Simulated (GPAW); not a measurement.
# 1T-CrSe2 monolayer: dipole along the normal against field, fitted and tested on a withheld row

System: 1T-CrSe2 monolayer, 2 Se and 1 Cr in the cell. Cell as run: a = 3.451, b = 3.451, c = 18.993 Å, angles 90.0, 90.0, 120.0°, 3 atoms. From the study “1T-CrSe2 monolayer in an electric field”.

Method: GPAW, PAW setups; layer in a repeated cell with vacuum, relaxation of atoms and in-plane cell; induced dipole against applied field (GPAW 26.7.0). Settings shared by all rows: cutoff 400 eV. One magnetic start was tried; another order may lie lower. The layer's cell and atoms come from the relaxation; spin-orbit coupling and temperature are left out.

Results; the value marked ? is withheld:

```
field (V/Å)  dipole along the normal (e·Å)
       -0.2                        -0.0600
       -0.1                        -0.0300
      -0.05                        -0.0150
          0                        -0.0001
       0.05                         0.0150
        0.1                              ?
        0.2                         0.0600
        0.3                         0.0900
```

Q: Fit the rows given and predict the dipole along the normal at field = 0.1 V/Å.

**Law.** In a weak field the induced dipole is proportional to the field, so the points should lie on a straight line whose intercept is the permanent dipole. In symbols, p = c0 + c1 F, with dipole along the normal in e·Å.

**Fit.** Least squares on 7 rows: the means are 0.0285714 for F and 0.00855714 for the value; the sums about the means are Sxx = 0.179286 and Sxy = 0.0537886. So c1 = Sxy/Sxx = 0.300016 and c0 = 0.00855714 − c1 × 0.0285714 = -1.4741e-5.

| field (V/Å) | computed | fit | computed − fit |
| --- | --- | --- | --- |
| -0.2 | -0.0600 | -0.06002 | 0.00002 |
| -0.1 | -0.0300 | -0.03002 | 0.00002 |
| -0.05 | -0.0150 | -0.01502 | 0.00002 |
| 0 | -0.0001 | -0.00001 | -0.00009 |
| 0.05 | 0.0150 | 0.01499 | 0.00001 |
| 0.2 | 0.0600 | 0.05999 | 0.00001 |
| 0.3 | 0.0900 | 0.08999 | 0.00001 |

The slope, 0.3 e Å²/V, is the response of the cell; times 14.40 eV Å it is a polarisability volume α of 4.32 Å³. Over the cell's area of 10.31 Å², 4πα/A = 5.26 Å, which in a slab model is d (1 − 1/ε).

**Prediction.** At field = 0.1 V/Å the law predicts 0.02999 e·Å. The computed value is 0.0300 e·Å, within one unit of its last digit of the prediction. The row lies between fitted rows, so this is an interpolation. The miss is of the size of the rounding of the printed values.

Wall times in the study that this comes from, which may hold more runs than are used here (GPAW, whole script, PBE, spin-polarised, CrSe2, 3 atoms, k-mesh 12×12, cutoff 400 eV): 8 runs, 33 s to 2.2 min each, on 1 thread of Intel Xeon Platinum 8488C (Sapphire Rapids), shared host.

[Logs are printed without paths, hosts, clocks, repeated set-up lines and the standing remarks that a program may print on its own settings, such as how far it seeks lower states.]

[Hosts, paths, dates, database ids (printed as entryN), source tags and the programs' standing remarks are cut or masked in the printed files.]
